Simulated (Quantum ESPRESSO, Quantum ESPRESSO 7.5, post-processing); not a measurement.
**1T-MgF2, 1 layer: k-mesh convergence**

Wanted: the cheapest sound input for 1T-MgF2, 1 layer, from a series that sets result against time.

Method: plane-wave DFT, PBE, GBRV ultrasoft pseudopotentials, in Quantum ESPRESSO 7.5.

Most raw output is cut from this account.

## (1) Starting point

The cell holds 3 atoms: 2 F and 1 Mg. Cell: a = 3.100 Å, b = 3.100 Å, c = 18.789 Å, α = 90.0°, β = 90.0°, γ = 120.0°. It derives from MgF2. Vacuum lies along c.

This sheet is a model structure: its symmetry is held, and its stability is not tested here.

## (2) SCF with pw.x: 24×24×1 points

The first run is the reference of the series.

c0.in reads:

```
&control
  prefix = 'c0'
  outdir = './out'
  pseudo_dir = './pseudo'
  calculation = 'scf'
  tprnfor = .true.
/
&system
  ibrav = 0
  nat = 3
  ntyp = 2
  ecutwfc = 40
  ecutrho = 200
  occupations = 'smearing'
  smearing = 'fd'
  degauss = 0.004
  assume_isolated = 'esm'
  esm_bc = 'bc1'
/
&electrons
  conv_thr = 1e-07
  mixing_beta = 0.4
  electron_maxstep = 120
  mixing_mode = 'local-TF'
/
ATOMIC_SPECIES
  F   18.9984  f_pbe_v1.4.uspp.F.UPF
  Mg  24.3050  mg_pbe_v1.4.uspp.F.UPF
CELL_PARAMETERS angstrom
  3.10000000000000 0.00000000000000 0.00000000000000
  -1.55000000000000 2.68467875173176 0.00000000000000
  0.00000000000000 0.00000000000000 18.78885438199983
ATOMIC_POSITIONS crystal
  F   0.666666666667 0.333333333333 -0.047604136624
  Mg  0.000000000000 0.000000000000 0.000000000000
  F   0.333333333333 0.666666666667 0.047604136624
K_POINTS automatic
  24 24 1 0 0 0
```

Started as:

```bash
$ OMP_NUM_THREADS=1 mpirun -n 4 pw.x -nk 4 -in c0.in > c0.out
```

Wall time 77 s (4 MPI ranks of Arm Neoverse N1, shared host); peak memory 0.53 GiB.

Numbers from this step:

| Property | Result |
| --- | --- |
| free energy | -3033.9808 eV |
| Fermi energy | -5.129 eV |
| valence top, on the run's zero | -9.579 eV |
| conduction bottom, on the run's zero | -2.078 eV |
| gap by band count | 7.501 eV |
| vacuum line at the lower end of the cell, over the valence top | 9.579 eV |
| vacuum line at the upper end of the cell, over the valence top | 9.579 eV |

Electrostatic potential energy of an electron; zero at the highest filled level of the SCF mesh. Potential energy, planar mean against z:

```csv
z (Å),"potential energy, planar mean (eV)"
-9.0,9.58
-8.5,9.58
-8.0,9.58
-7.5,9.58
-7.0,9.58
-6.5,9.58
-6.0,9.58
-5.5,9.58
-5.0,9.58
-4.5,9.58
-4.0,9.58
-3.5,9.58
-3.0,9.57
-2.5,9.53
-2.0,9.25
-1.5,7.14
-1.0,-2.01
-0.5,-3.55
0.0,-6.86
0.5,-3.55
1.0,-2.01
1.5,7.14
2.0,9.25
2.5,9.53
3.0,9.57
3.5,9.58
4.0,9.58
4.5,9.58
5.0,9.58
5.5,9.58
6.0,9.58
6.5,9.58
7.0,9.58
7.5,9.58
8.0,9.58
8.5,9.58
9.0,9.58
```

The program's own clock; routines nest. Time by routine:

```csv
routine,wall time (s),calls
PWSCF,76.36,1
electrons,74.36,1
c_bands,60.33,14
cegterg,50.87,224
h_psi,39.68,2613
fftw,36.2,32832
vloc_psi,35.41,2613
sum_band,6.55,14
mix_rho,5.09,14
ffts,2.98,1628
calbec,2.59,2901
h_psi:calbec,2.07,2613
add_vuspsi,2.06,2613
s_psi,1.99,2613
```

The vacuum levels are read from the outermost 0.7 Å of the cell on either side.

The run needed 14 iterations to bring the estimated error under 1e-07 Ry; the largest force on any atom, held or free, is 0.52 eV/Å.

Inside the slab this potential holds the local part of the pseudopotentials, which can be repulsive at the nuclei; only its value in the vacuum has a meaning of its own.

## (3) Ground state: 17×17×1 points

c1.in, as its differences from the input of step 2:

```diff
@@ -1,3 +1,3 @@
 &control
-  prefix = 'c0'
+  prefix = 'c1'
   outdir = './out'
@@ -37,2 +37,2 @@
 K_POINTS automatic
-  24 24 1 0 0 0
+  17 17 1 0 0 0
```

Started as:

```bash
$ OMP_NUM_THREADS=1 mpirun -n 4 pw.x -nk 4 -in c1.in > c1.out
```

Run time: 50 s. Hardware: 4 MPI ranks; peak memory 0.36 GiB; 3.3 min of CPU time.

Read from the output:

```
Fermi energy                                                   : -5.154 eV
valence top, on the run's zero                                 : -9.577 eV
conduction bottom, on the run's zero                           : -2.076 eV
vacuum line at the lower end of the cell, over the valence top : 9.577 eV
vacuum line at the upper end of the cell, over the valence top : 9.577 eV
```

The program's own clock; routines nest. Time by routine:

```csv
routine,wall time (s),calls
PWSCF,49.15,1
electrons,47.56,1
c_bands,34.78,15
cegterg,30.18,135
h_psi,23.56,1562
fftw,21.53,19380
vloc_psi,21.02,1562
mix_rho,5.59,15
sum_band,4.64,15
ffts,3.27,1753
calbec,1.53,1733
newd,1.52,16
h_psi:calbec,1.23,1562
add_vuspsi,1.22,1562
```

Counted from each run's own zero (the valence top), the vacuum level differs from the first run's by -2 meV.

## (4) SCF with pw.x: 12×12×1 points

c2.in, as its differences from the input of step 3:

```diff
@@ -1,3 +1,3 @@
 &control
-  prefix = 'c1'
+  prefix = 'c2'
   outdir = './out'
@@ -37,2 +37,2 @@
 K_POINTS automatic
-  17 17 1 0 0 0
+  12 12 1 0 0 0
```

Started as:

```bash
$ OMP_NUM_THREADS=1 mpirun -n 4 pw.x -nk 4 -in c2.in > c2.out
```

The job ended after 36 s (4 MPI ranks; peak memory 0.46 GiB).

Read from the output:

- free energy: -3033.9809 eV
- Fermi energy: -5.218 eV
- valence top, on the run's zero: -9.573 eV
- conduction bottom, on the run's zero: -2.075 eV
- gap by band count: 7.498 eV
- vacuum line at the lower end of the cell, over the valence top: 9.573 eV
- vacuum line at the upper end of the cell, over the valence top: 9.573 eV

The program's own clock; routines nest. Time by routine:

```csv
routine,wall time (s),calls
PWSCF,35.78,1
electrons,34.48,1
c_bands,21.69,17
cegterg,17.43,85
h_psi,13.69,848
fftw,12.64,11580
vloc_psi,12.23,848
mix_rho,6.26,17
sum_band,3.66,17
ffts,3.65,2003
newd,1.69,18
v_of_rho,1.21,18
init_run,0.9,1
calbec,0.9,953
```

Counted from each run's own zero (the valence top), the vacuum level differs from the first run's by -6 meV.

## (5) SCF with pw.x: 9×9×1 points

c3.in, as its differences from the input of step 4:

```diff
@@ -1,3 +1,3 @@
 &control
-  prefix = 'c2'
+  prefix = 'c3'
   outdir = './out'
@@ -37,2 +37,2 @@
 K_POINTS automatic
-  12 12 1 0 0 0
+  9 9 1 0 0 0
```

Started as:

```bash
$ OMP_NUM_THREADS=1 mpirun -n 4 pw.x -nk 4 -in c3.in > c3.out
```

Elapsed: 24 s, on 4 MPI ranks; peak memory 0.35 GiB.

Numbers from this step:

| Property | Result |
| --- | --- |
| free energy | -3033.9807 eV |
| Fermi energy | -5.539 eV |
| valence top, on the run's zero | -9.576 eV |
| gap by band count | 7.502 eV |
| vacuum line at the lower end of the cell, over the valence top | 9.576 eV |
| vacuum line at the upper end of the cell, over the valence top | 9.576 eV |

The program's own clock; routines nest. Time by routine:

```csv
routine,wall time (s),calls
PWSCF,23.92,1
electrons,22.73,1
c_bands,11.63,15
cegterg,9.85,45
h_psi,7.69,530
fftw,7.05,6104
vloc_psi,6.84,530
mix_rho,5.83,15
ffts,3.37,1753
sum_band,2.61,15
newd,1.56,16
v_of_rho,1.15,16
init_run,0.8,1
fft,0.74,208
```

Counted from each run's own zero (the valence top), the vacuum level differs from the first run's by -3 meV.

## (6) SCF with pw.x: 6×6×1 points

c4.in, as its differences from the input of step 5:

```diff
@@ -1,3 +1,3 @@
 &control
-  prefix = 'c3'
+  prefix = 'c4'
   outdir = './out'
@@ -37,2 +37,2 @@
 K_POINTS automatic
-  9 9 1 0 0 0
+  6 6 1 0 0 0
```

Started as:

```bash
$ OMP_NUM_THREADS=1 mpirun -n 4 pw.x -nk 2 -in c4.in > c4.out
```

It took 23 s on 4 MPI ranks; peak memory 0.42 GiB; 91 s of CPU time.

Read from the output:

```
free energy                                                    : -3033.9808 eV
Fermi energy                                                   : -5.547 eV
valence top, on the run's zero                                 : -9.574 eV
conduction bottom, on the run's zero                           : -2.076 eV
gap by band count                                              : 7.498 eV
vacuum line at the lower end of the cell, over the valence top : 9.574 eV
vacuum line at the upper end of the cell, over the valence top : 9.574 eV
```

The program's own clock; routines nest. Time by routine:

```csv
routine,wall time (s),calls
PWSCF,22.18,1
electrons,21.34,1
c_bands,11.05,22
cegterg,10.15,88
h_psi,7.97,798
fftw,7.46,11792
vloc_psi,7.16,798
mix_rho,4.38,22
sum_band,3.25,22
ffts,2.43,2628
newd,1.94,23
v_of_rho,0.77,23
init_run,0.5,1
calbec,0.5,902
```

Counted from each run's own zero (the valence top), the vacuum level differs from the first run's by -5 meV.

## (7) Self-consistent run: 4×4×1 points

c5.in, as its differences from the input of step 6:

```diff
@@ -1,3 +1,3 @@
 &control
-  prefix = 'c4'
+  prefix = 'c5'
   outdir = './out'
@@ -37,2 +37,2 @@
 K_POINTS automatic
-  6 6 1 0 0 0
+  4 4 1 0 0 0
```

Started as:

```bash
$ OMP_NUM_THREADS=1 mpirun -n 4 pw.x -nk 1 -in c5.in > c5.out
```

It took 10 s on 4 MPI ranks; peak memory 0.39 GiB.

Read from the output:

```
free energy                                                    : -3033.9804 eV
Fermi energy                                                   : -5.751 eV
valence top, on the run's zero                                 : -9.586 eV
conduction bottom, on the run's zero                           : -2.075 eV
gap by band count                                              : 7.512 eV
vacuum line at the lower end of the cell, over the valence top : 9.586 eV
vacuum line at the upper end of the cell, over the valence top : 9.586 eV
```

The program's own clock; routines nest. Time by routine:

```csv
routine,wall time (s),calls
PWSCF,9.75,1
electrons,9.05,1
c_bands,4.06,16
cegterg,3.96,64
h_psi,3,742
fftw,2.8,8622
vloc_psi,2.68,742
sum_band,1.87,16
mix_rho,1.52,16
newd,1.38,17
ffts,0.85,1878
init_run,0.39,1
v_of_rho,0.29,17
cdiaghg,0.23,738
```

Counted from each run's own zero (the valence top), the vacuum level differs from the first run's by +7 meV.

## (8) The series side by side

All levels:

```csv
level,vacuum level over the valence top (eV),its change from the first (meV),energy from the first (meV an atom),SCF iterations,wall time (s),peak memory (GiB),CPU time (s)
24×24×1 points,9.579,0,0,14,76.95,0.53,307.3
17×17×1 points,9.577,-2.32,0.004036,15,49.75,0.36,198.5
12×12×1 points,9.573,-6.18,-0.01986,17,36.36,0.46,145.1
9×9×1 points,9.576,-2.6,0.02372,15,24.5,0.35,97.65
6×6×1 points,9.574,-5.08,-0.008163,22,22.77,0.42,90.71
4×4×1 points,9.586,7.43,0.1307,16,10.33,0.39,40.97
```

## (9) Summary of results

| Quantity | Value |
| --- | --- |
| vacuum level over the valence top, 24×24×1 points | 9.579 eV |
| cheapest step of the main series that, with all steps before it, keeps the vacuum level within 20 meV of the first | 4×4×1 points: +7 meV, 41 s of CPU time against 5.1 min |
| setting with the largest shift of the level | 4×4×1 points: +7 meV |

**Reading.** The cheapest step of the main series that, with all steps before it, keeps the vacuum level within 20 meV of the first is 4×4×1 points: +7 meV, 41 s of CPU time against 5.1 min. Over the series the energy moves by up to 0.131 meV an atom and the vacuum level by up to 7 meV. The error doesn't fall steadily with the mesh. The zero is the highest filled level on the mesh, so the level hangs on whether a mesh holds the k-point of the valence top. The times come from a shared host and are rough. Peak memory is sampled during the run and can miss the peak. The geometry is as built, not relaxed.

[Logs are printed without paths, hosts, clocks, repeated set-up lines and the standing remarks that a program may print on its own settings, such as how far it seeks lower states.]

[Hosts, paths, dates, database ids (printed as entryN), source tags and the programs' standing remarks are cut or masked in the printed files.]

[Maps of the electrostatic potential energy from the unnamed code leave out the sawtooth potential of an applied field or a dipole correction, so their vacuum need not be flat; planar profiles and work functions include it.]
